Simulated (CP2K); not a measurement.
The C K edge of formic acid monohydrate was computed by TDDFT (CP2K XAS_TDP, aug-cc-pVDZ, TDA) at these levels: PBEh(45%), PBEh(45%) + GW2X and PBEh(60%). The first three lines of C2 (bonded to 2 O and H) with a strength over 0.0015, energy in eV and strength:

| run | first | second | third |
| --- | --- | --- | --- |
| 1 | 286.80 (0.085) | 292.67 (0.029) | 293.69 (0.003) |
| 2 | 290.53 (0.075) | 295.26 (0.017) | 296.61 (0.004) |
| 3 | 283.26 (0.077) | 288.00 (0.018) | 289.34 (0.005) |

Question: Which run is which?

Run 1: PBEh(60%) (60 % exact exchange). Run 2: PBEh(45%) + GW2X (45 % exact exchange). Run 3: PBEh(45%) (45 % exact exchange). Self-interaction lifts the core level, so the uncorrected lines rise with the share of exact exchange. The GW2X run keeps the spacings of its parent: 4.73 eV between the first two lines in run 2, 4.74 eV in run 3. Its shift is +7.27 eV, since the Kohn–Sham level at this share of exchange lies that far above the quasiparticle level.

Measured cost of the runs behind these results (CP2K, core-level spectrum, CH4O3, 8 atoms, basis aug-cc-pVDZ), all on 2 threads of Arm Neoverse V1, shared host:

| level | runs | wall time |
| --- | --- | --- |
| PBEh(45%), all-electron | 2 | 14 to 16 s each |
| PBEh(60%), all-electron | 1 | 59 s |

[Hosts, paths, dates, database ids (printed as entryN), source tags and the programs' standing remarks are cut or masked in the printed files.]
